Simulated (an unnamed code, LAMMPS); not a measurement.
# How settings change the result for Al2O3 with crystalline order left by the classical run (155 atoms), part 2 of 4

One fixed geometry of Al2O3 with crystalline order left by the classical run (155 atoms) is solved on a ladder of settings. A setting counts as converged where the r.m.s. difference of forces stays under 1 % of the r.m.s. force.

unnamed code; Kohn-Sham DFT, PBE, PAW (set soft_2), plane waves.

The cell: 62 Al and 93 O. The quench rate of 20 K/ps is many orders above laboratory rates. The network of bonds at the start is that of the classical potential that made the cell. Only the Γ point is sampled, in a cell whose shortest periodic width is 12 Å.

So far. Step 4 (R2SCAN+rVV10 (500 eV)): Forces differ from the reference by 56 meV/Å r.m.s., 14 % of their size; the pressure by -7.0 GPa and the gap by +0.69 eV. It took 3.3 min and 9 cycles; the reference's time can't be set against it, since the two runs asked for unlike analyses. Step 5 (Cutoff 600 eV): Forces differ from the reference by 0.65 meV/Å r.m.s., 0.16 % of their size, well within a tolerance of 1 %; the energy by -3.4 meV/atom.

### 6. Functional r2SCAN (500 eV)

The meta-GGA r2SCAN uses the kinetic energy density as well as the density and its gradient. Besides, the cutoff goes from 420 to 500 eV.

This step: Kohn-Sham DFT, r2SCAN, PAW (set soft_2), plane waves (unnamed code).

input.yaml

```yaml
crystal:
  lattice:
    - [11.6041, 0.0, 0.0]
    - [0.0, 11.6041, 0.0]
    - [0.0, 0.0, 11.6041]
  atoms:
    [... the 155 atom lines of step 3 ...]
kpoints:
  mp_grid: { grid: [1, 1, 1] }
hamiltonian:
  xc: r2scan
scf:
  occupations: { method: fixed }
output:
  forces: true
  stress: true
  populations: true
  dos:
    method: { smearing: { sigma: 0.1 } }
    de: 0.1
    projected: { site_lists: { Al: [Al], O: [O] } }
  eigenvalues: true
```

Launch:

```
> dft run input.yaml --threads 4 --pin off --max-ram 8192MiB --backend cpu --events-out ev --progress --plain --runs-dir out
```

Numbers of over 12 decimals in the logs are rounded to 6 here.

What it wrote:

```text
[...]
Crystal: 155 atoms, lattice volume = 1562.552 Å³
Basis set: ecut = 500 eV, 39607 PW (Γ), exchange–correlation on 360×360×360 points (64 copies of the dense FFT grid, shifted against one another)
Bands: 527, of which v1, the nominal top of the filled ones, is band 372 counted from 1 (371 counted from 0)
Symmetry: 1 space group operations
[...]
k-points: 1
[...]
SCF iter   1: F=—  HF=-86622.506422 eV  |F-HF|=—  |Δ(HF+E_count)|=         —  Δρ=8.22e-3  dr2=1.14e0  dr2_τ=9.26e0  ethr=1.77e-3  ⟨swp⟩=5.0  Hψ=1864  notcnv=0  defer=151
[...]
SCF iter   8: F=—  HF=-86628.156399 eV  |F-HF|=—  |Δ(HF+E_count)|=   3.98e-7  Δρ=2.88e-6  dr2=1.15e-7  dr2_τ=1.28e-8  ethr=2.63e-10  ⟨swp⟩=2.0  Hψ=701  notcnv=0  defer=148
SCF iter   9: F=-86628.156399 eV  HF=-86628.156399 eV  |F-HF|=1.72e-8  |Δ(HF+E_count)|=   4.26e-8  Δρ=1.61e-6  dr2=2.77e-8  dr2_τ=4.54e-9  ethr=1.34e-11  ⟨swp⟩=16.0  Hψ=3221  notcnv=0
SCF 1 converged in 9 iterations: F = -86628.156399 eV  dr2 = 2.77e-8
[...]
SCF converged after 9 iterations
Free energy (F): -86628.156399 eV
[...]
Internal energy: -86628.156399 eV  (E = F + TS)
E sigma→0 (E₀):  -86628.156399 eV
Fermi energy:    6.107680 eV
[...]
Σ components = -86628.156399   (vs F -86628.156399, Δ=0.00e0)
--- Forces (eV/Å), atoms counted from 1 ---
  atom   1  Al    -0.56200552     0.22318397     0.00750425
  atom   2  Al    -0.34202570     0.20946034     0.23385723
  atom   3  Al    -0.17543854    -0.14434288    -0.09653896
  atom   4  Al    -0.13182461     0.02089634    -0.34131535
[...]
atom 155  O      0.28584636     0.13231724     0.71181847
  max |Σ_I F_I| component: 1.77e-4 eV/Å
--- Stress (GPa, compression-positive) ---
       -0.751234      -0.543707       2.078802
       -0.543710      -4.960136      -2.230111
        2.078835      -2.230155      -7.406163
  P = ⅓ Tr σ = -4.3725 GPa (-43.725 kbar)
--- Band table (eV) ---
[...]
--- Löwdin populations: 155 sites ---
  site symbol       q [e]
     0     Al      1.5898
     1     Al      1.6344
     2     Al      1.5851
[...]
154      O      6.8820
  spilling = 0.008512 (of n_electrons = 744.000000)
```

Run time: 1.7 min. Hardware: 4 threads of Arm Neoverse V1, shared host; peak memory 4.7 GiB; 6.7 min of CPU time.

Forces differ from the reference by 64 meV/Å r.m.s., 16 % of their size; the pressure by -6.0 GPa and the gap by +0.73 eV. It took 1.7 min and 9 cycles; the reference's time can't be set against it, since the two runs asked for unlike analyses.

### 7. Functional r2SCAN (500 eV)

The meta-GGA r2SCAN uses the kinetic energy density as well as the density and its gradient. Besides, the cutoff goes from 420 to 500 eV.

Changes to input.yaml since step 6:

```diff
@@ -18,3 +18,3 @@
   dos:
-    method: { smearing: { sigma: 0.1 } }
+    method: { smearing: { sigma: 0.08 } }
     de: 0.1
```

What it wrote:

```text
[...]
Crystal: 155 atoms, lattice volume = 1562.552 Å³
Basis set: ecut = 500 eV, 39607 PW (Γ), exchange–correlation on 360×360×360 points (64 copies of the dense FFT grid, shifted against one another)
Bands: 527, of which v1, the nominal top of the filled ones, is band 372 counted from 1 (371 counted from 0)
Symmetry: 1 space group operations
[...]
k-points: 1
[...]
SCF iter   1: F=—  HF=-86622.506422 eV  |F-HF|=—  |Δ(HF+E_count)|=         —  Δρ=8.22e-3  dr2=1.14e0  dr2_τ=9.26e0  ethr=1.77e-3  ⟨swp⟩=5.0  Hψ=1864  notcnv=0  defer=151
[...]
SCF iter   8: F=—  HF=-86628.156399 eV  |F-HF|=—  |Δ(HF+E_count)|=   3.98e-7  Δρ=2.88e-6  dr2=1.15e-7  dr2_τ=1.28e-8  ethr=2.63e-10  ⟨swp⟩=2.0  Hψ=701  notcnv=0  defer=148
SCF iter   9: F=-86628.156399 eV  HF=-86628.156399 eV  |F-HF|=1.72e-8  |Δ(HF+E_count)|=   4.26e-8  Δρ=1.61e-6  dr2=2.77e-8  dr2_τ=4.54e-9  ethr=1.34e-11  ⟨swp⟩=16.0  Hψ=3221  notcnv=0
SCF 1 converged in 9 iterations: F = -86628.156399 eV  dr2 = 2.77e-8
[...]
SCF converged after 9 iterations
Free energy (F): -86628.156399 eV
[...]
Internal energy: -86628.156399 eV  (E = F + TS)
E sigma→0 (E₀):  -86628.156399 eV
Fermi energy:    6.107680 eV
[...]
Σ components = -86628.156399   (vs F -86628.156399, Δ=0.00e0)
--- Forces (eV/Å), atoms counted from 1 ---
  atom   1  Al    -0.56200552     0.22318397     0.00750425
  atom   2  Al    -0.34202570     0.20946034     0.23385723
  atom   3  Al    -0.17543854    -0.14434288    -0.09653896
  atom   4  Al    -0.13182461     0.02089634    -0.34131535
[...]
atom 155  O      0.28584636     0.13231724     0.71181847
  max |Σ_I F_I| component: 1.77e-4 eV/Å
--- Stress (GPa, compression-positive) ---
       -0.751234      -0.543707       2.078802
       -0.543710      -4.960136      -2.230111
        2.078835      -2.230155      -7.406163
  P = ⅓ Tr σ = -4.3725 GPa (-43.725 kbar)
--- Band table (eV) ---
[...]
--- Löwdin populations: 155 sites ---
  site symbol       q [e]
     0     Al      1.5898
     1     Al      1.6344
     2     Al      1.5851
[...]
154      O      6.8820
  spilling = 0.008512 (of n_electrons = 744.000000)
```

It took 1.8 min on 4 threads; peak memory 4.7 GiB; 6.8 min of CPU time.

Forces differ from the reference by 64 meV/Å r.m.s., 16 % of their size; the pressure by -6.0 GPa and the gap by +0.73 eV. It took 1.8 min and 9 cycles; the reference's time can't be set against it, since the two runs asked for unlike analyses.

### 8. Charge -1 (smearing 0.025 eV, spin polarised)

One electron is added with the atoms held, which probes the frontier levels; spin is allowed. Besides, the occupations change to fermi-dirac smearing of 0.025 eV.

This step: Kohn-Sham DFT, PBE, PAW (set soft_2), plane waves (unnamed code).

input.yaml, the sections that differ from step 7:

```yaml
total_charge: -1
hamiltonian:
  xc: pbe
scf:
  occupations: { method: fermi_dirac, width: 0.025 }
  lower_state_search: "off"
output:
  forces: true
  stress: true
  populations: true
  dos:
    method: { smearing: { sigma: 0.08 } }
    de: 0.1
    projected: { site_lists: { Al: [Al], O: [O] } }
  eigenvalues: true
  write_density: true
  write_potential: true
  volumetric_format: npy
magnetization:
  spin_polarized: true
# crystal, kpoints: as in step 7
```

What it wrote:

```text
[...]
Crystal: 155 atoms, lattice volume = 1562.552 Å³
Basis set: ecut = 420 eV, 30647 PW (Γ), exchange–correlation on 160×160×160 points (8 copies of the dense FFT grid, shifted against one another)
Bands: 528, of which v1, the nominal top of the filled ones, is band 373 counted from 1 (372 counted from 0)
Symmetry: 1 space group operations
[...]
k-points: 1
[...]
SCF iter   1: F=—  HF=-86369.291906 eV  |F-HF|=—  |Δ(HF+E_count)|=         —  Δρ=6.32e-2 (↑6.32e-2 ↓6.32e-2)  dr2=2.56e2  dr2_m=0.00e0  M=0.000 μB ∫|m|=0.000 μB  β_m=0.30  ethr=3.10e-3  ⟨swp⟩=6.0  Hψ=2217  notcnv=0  defer=57
[...]
spin=Collinear: Resta preconditioning applied to the charge; magnetization (m = ρ↑ − ρ↓) channel mixes plain (no charge-response kernel on spin).
SCF iter   2: F=—  HF=-86310.976028 eV  |F-HF|=—  |Δ(HF+E_count)|=    5.83e1  Δρ=2.89e-2 (↑2.89e-2 ↓2.89e-2)  dr2=5.83e1  dr2_m=0.00e0  M=0.000 μB ∫|m|=0.000 μB  β_m=0.42  ethr=3.10e-3  ⟨swp⟩=2.0  Hψ=986  notcnv=0  defer=149
SCF iter   3: F=—  HF=-86297.308175 eV  |F-HF|=—  |Δ(HF+E_count)|=    1.37e1  Δρ=1.36e-2 (↑1.36e-2 ↓1.36e-2)  dr2=6.37e0  dr2_m=0.00e0  M=0.000 μB ∫|m|=0.000 μB  β_m=0.69  ethr=3.10e-3  ⟨swp⟩=3.0  Hψ=757  notcnv=0  defer=149
[...]
SCF iter  12: F=—  HF=-86297.076480 eV  |F-HF|=—  |Δ(HF+E_count)|=   1.33e-7  Δρ=2.10e-6 (↑2.10e-6 ↓2.10e-6)  dr2=2.02e-7  dr2_m=0.00e0  M=0.000 μB ∫|m|=0.000 μB  β_m=0.80  ethr=3.85e-10  ⟨swp⟩=2.0  Hψ=718  notcnv=0  defer=149
SCF iter  13: F=-86297.076480 eV  HF=-86297.076480 eV  |F-HF|=7.35e-9  |Δ(HF+E_count)|=   1.11e-7  Δρ=5.44e-7 (↑5.44e-7 ↓5.44e-7)  dr2=1.81e-8  dr2_m=0.00e0  M=0.000 μB ∫|m|=0.000 μB  ethr=1.34e-11  ⟨swp⟩=18.0  Hψ=4013  notcnv=0
SCF 1 converged in 13 iterations: F = -86297.076480 eV  dr2 = 1.81e-8
[...]
SCF converged after 13 iterations
Magnetization: 0.0000 μB (372.5000 up, 372.5000 down)
Absolute magnetization: 0.0000 μB (∫|ρ↑−ρ↓|)
[...]
Per-site moments (μB) at R_I (Å): [(0.0, 0.704925), (0.0, 0.742155), (0.0, 0.719524), (0.0, 0.700593), (0.0, 0.702972), (0.0, 0.730495), (0.0, 0.706657), (0.0, 0.734986), [...]
Free energy (F): -86297.076480 eV
[...]
Internal energy: -86297.041822 eV  (E = F + TS)
E sigma→0 (E₀):  -86297.059151 eV
Entropy (-TS):   -0.034657 eV (-0.224 meV/atom)
Fermi energy:    10.057691 eV
[...]
Σ components = -86297.076480   (vs F -86297.076480, Δ=0.00e0)
--- Forces (eV/Å), atoms counted from 1 ---
  atom   1  Al    -0.41284976     0.18718329     0.10794728
  atom   2  Al    -0.27521441     0.19232507     0.13789954
  atom   3  Al    -0.14464079    -0.23218696    -0.14797607
  atom   4  Al    -0.05369505     0.08895091    -0.33562735
[...]
atom 155  O      0.32122426     0.19640268     0.86000572
  max |Σ_I F_I| component: 8.53e-5 eV/Å
--- Stress (GPa, compression-positive) ---
        5.504757      -0.539739       2.267827
       -0.539725       1.196185      -2.296240
        2.267827      -2.296222      -0.594436
  P = ⅓ Tr σ = 2.0355 GPa (20.355 kbar)
--- Band table (eV) ---
[...]
--- Löwdin populations: 155 sites ---
  site symbol       q [e]    m [muB]
     0     Al      1.6520     0.0000
     1     Al      1.7057     0.0000
     2     Al      1.6496     0.0000
[...]
154      O      6.8465     0.0000
  spilling = 0.008206 (of n_electrons = 745.000000)
```

The job ended after 73 s (4 threads; peak memory 3.6 GiB; 4.6 min of CPU time).

The program notes that spin was on with no starting moments.

Keys that differ from the reference: magnetization.spin_polarized = true, scf.lower_state_search = "off", scf.occupations.method = "fermi_dirac", scf.occupations.width = 0.025 and total_charge = -1.

Forces differ from the reference by 24 meV/Å r.m.s., 5.9 % of their size. It took 1.3 times the reference's time (shared host, so rough). The two runs also began from different starting densities, which bears on cycles and time. The charged cell sits on a uniform background, and 2 levels, counted over both spins, are partly filled, with a moment of 0.00 μB; smearing, self-interaction or a start without moments can each leave the charge so.

Numbers from this run:

```yaml
free_energy: -86297.0765 eV
free_energy_per_atom: -556.7553 eV/atom
scf_cycles: 13
pressure: 2.036 GPa
r_m_s_force_component: 0.4046 eV/Å
longest_force: 1.632 eV/Å
fermi_energy: 10.06 eV
levels_partly_filled_by_over_2_per_cent: 2
spilling_of_the_projection: 0.008206
```

Length of the force by element and coordination:

```csv
element,coordination,atoms,mean length of the force (eV/Å),spread,least,most
Al,all,62,0.492,0.205,0.177,1.17
Al,4,37,0.486,0.196,0.177,0.981
Al,5,21,0.502,0.224,0.259,1.17
Al,6,4,0.496,0.180,0.275,0.754
O,all,93,0.733,0.303,0.0796,1.63
O,2,9,0.979,0.268,0.436,1.31
O,3,77,0.688,0.277,0.0796,1.30
O,4,7,0.913,0.391,0.376,1.63
```

Löwdin charges by element and coordination (they lack the spilled electrons, 0.039 e an atom on average):

```
element  coordination  atoms  mean charge (e)  spread   least    most
     Al           all     62             1.32   0.031    1.25    1.39
     Al             4     37             1.34  0.0174    1.31    1.39
     Al             5     21             1.30  0.0227    1.26    1.34
     Al             6      4             1.27  0.0118    1.25    1.28
      O           all     93           -0.828  0.0159  -0.868  -0.795
      O             2      9           -0.851  0.0117  -0.868  -0.835
      O             3     77           -0.827  0.0135  -0.857  -0.795
      O             4      7           -0.807  0.0076  -0.822  -0.800
```

Density of states as counts of states in windows of 1 eV (from the Fermi level), total and the larger projections:

```csv
from (eV),to (eV),total up,total down,O p,Al p,Al s
-18,-11,0.0,0.0,0.0,0.0,0.0
-11,-10,16.2,16.2,24.1,2.1,5.6
-10,-9,32.4,32.4,48.9,6.5,7.7
-9,-8,40.5,40.5,63.5,11.5,3.4
-8,-7,45.1,45.1,76.0,9.9,1.8
-7,-6,49.7,49.7,89.4,6.7,0.9
-6,-5,52.8,52.8,99.5,3.3,0.5
-5,-4,37.1,37.1,71.3,1.4,0.2
-4,-3,5.3,5.3,10.2,0.2,0.0
-3,-1,0.0,0.0,0.0,0.0,0.0
-1,0,0.4,0.4,0.0,0.0,0.5
0,1,0.6,0.6,0.0,0.0,0.7
1,2,3.5,3.5,1.1,2.0,2.0
2,3,10.1,10.1,3.1,7.6,4.6
3,4,22.9,22.9,5.7,21.0,9.0
4,5,28.3,28.3,7.0,27.9,10.0
```

The curve was stored every 0.10 eV, coarse against its broadening of 0.08 eV, so these counts are rough.

Between -23 and -18 eV lie 186 more states.

The levels nearest the highest filled one (over half full), pooled over k-points and spins:

| level less the highest filled one (eV) | occupation |
| --- | --- |
| -0.216 | 1 |
| -0.216 | 1 |
| -0.181 | 1 |
| -0.181 | 1 |
| 0 | 1 |
| 0 | 1 |
| 3.62 | 0.5 |
| 3.62 | 0.5 |
| 5.24 | 0 |
| 5.24 | 0 |
| 5.39 | 0 |
| 5.39 | 0 |

Electrostatic potential energy in the ac plane at fractional y = 0.225, with atoms of Al and O within 0.2 Å of it. With pseudopotentials it is smooth inside the atoms' cores, unlike the true potential.

Ten even steps from '0' (-28 eV) to '9' (12 eV), each cell a mean:
```
766788877788885555688755546899998
544577212899874675576677778999998
544575000799875565577799999899998
766788546999987656799999998558998
988899999999987888999999998667899
999999999999987777899999985555789
887789889999875555799999864564688
665566102899855775664599975445787
765455001899864665620179998777898
886678768999987667864589999889999
988899999999988889998778999999888
899999999998777899986556899987677
899999999975455789987667899875556
899999986764675589998632699876557
999999610155554689999400289988788
999988600167667899999721478899999
999887765799988899999986555688999
999875578999988777899974675579999
999876678999975555688775565589999
999988755899864775551037556788999
999999400299974555640027887213889
999999500399987667886566665001789
999999977889999888998755546547899
988999987788998778898647755899999
```
Columns run along a (11.6 Å; values clipped at the 3rd and 97th percentile), rows up along c (11.6 Å). Atoms in or near the plane, at fractional coordinates: Al at (0.72, 0.02), Al at (0.49, 0.92), Al at (0.48, 0.18), Al at (0.48, 0.67), Al at (0.39, 0.42), Al at (0.76, 0.25), O at (0.22, 0.90), O at (0.69, 0.38), O at (0.22, 0.65), O at (0.24, 0.12), O at (0.25, 0.36).

Valence density in the ac plane at fractional y = 0.225, with atoms of Al and O within 0.2 Å of it. It is the smooth field of the valence electrons, not physical close to the nuclei.

Values in e/Å³, 13 rows by 16 columns, each cell a mean:
```
0.3 0.2 0.5 1.9 0.7 0.1 0.1 0.2 0.2 0.6 0.8 0.2 0.1 0.1 0.1 0.1
0.2 0.2 0.9 4.4 1.4 0.1 0.2 0.3 0.2 0.6 0.7 0.2 0.3 0.9 0.3 0.1
0.1 0.1 0.1 0.3 0.2 0.1 0.6 0.6 0.2 0.1 0.1 0.1 0.3 1.0 0.4 0.1
0.5 0.2 0.3 1.0 0.4 0.1 0.2 0.2 0.1 0.3 0.3 0.1 0.1 0.1 0.2 0.5
0.7 0.2 1.0 4.5 1.4 0.1 0.1 0.1 0.3 2.4 2.4 0.2 0.2 0.4 0.3 0.5
0.1 0.1 0.2 0.5 0.2 0.1 0.4 0.3 0.2 0.6 0.7 0.1 0.2 0.5 0.3 0.1
0.1 0.1 0.1 0.1 0.1 0.1 0.3 0.2 0.1 0.1 0.2 0.2 0.1 0.1 0.2 0.2
0.1 0.0 0.1 1.5 2.0 0.3 0.1 0.2 0.1 0.2 1.9 3.3 0.4 0.1 0.2 0.2
0.0 0.0 0.2 2.6 3.4 0.4 0.2 0.4 0.2 0.1 1.2 2.3 0.4 0.3 0.5 0.2
0.1 0.1 0.1 0.3 0.2 0.1 0.1 0.3 0.2 0.1 0.2 0.2 0.1 0.3 0.3 0.1
0.3 0.2 0.2 1.4 1.1 0.1 0.1 0.1 0.2 1.5 3.1 0.6 0.2 0.7 0.4 0.2
0.1 0.1 0.3 3.6 3.1 0.2 0.1 0.2 0.2 1.1 2.4 0.5 0.6 3.8 2.0 0.2
0.1 0.1 0.1 0.4 0.3 0.1 0.2 0.4 0.2 0.1 0.2 0.1 0.2 0.7 0.4 0.1
```
Columns run along a (11.6 Å), rows up along c (11.6 Å). Atoms in or near the plane, at fractional coordinates: Al at (0.72, 0.02), Al at (0.49, 0.92), Al at (0.48, 0.18), Al at (0.48, 0.67), Al at (0.39, 0.42), Al at (0.76, 0.25), O at (0.22, 0.90), O at (0.69, 0.38), O at (0.22, 0.65), O at (0.24, 0.12), O at (0.25, 0.36).

(Continued in part 3 of 4.)

[Logs are printed without paths, hosts, clocks, repeated set-up lines and the standing remarks that a program may print on its own settings, such as how far it seeks lower states.]

[Hosts, paths, dates, database ids (printed as entryN), source tags and the programs' standing remarks are cut or masked in the printed files.]
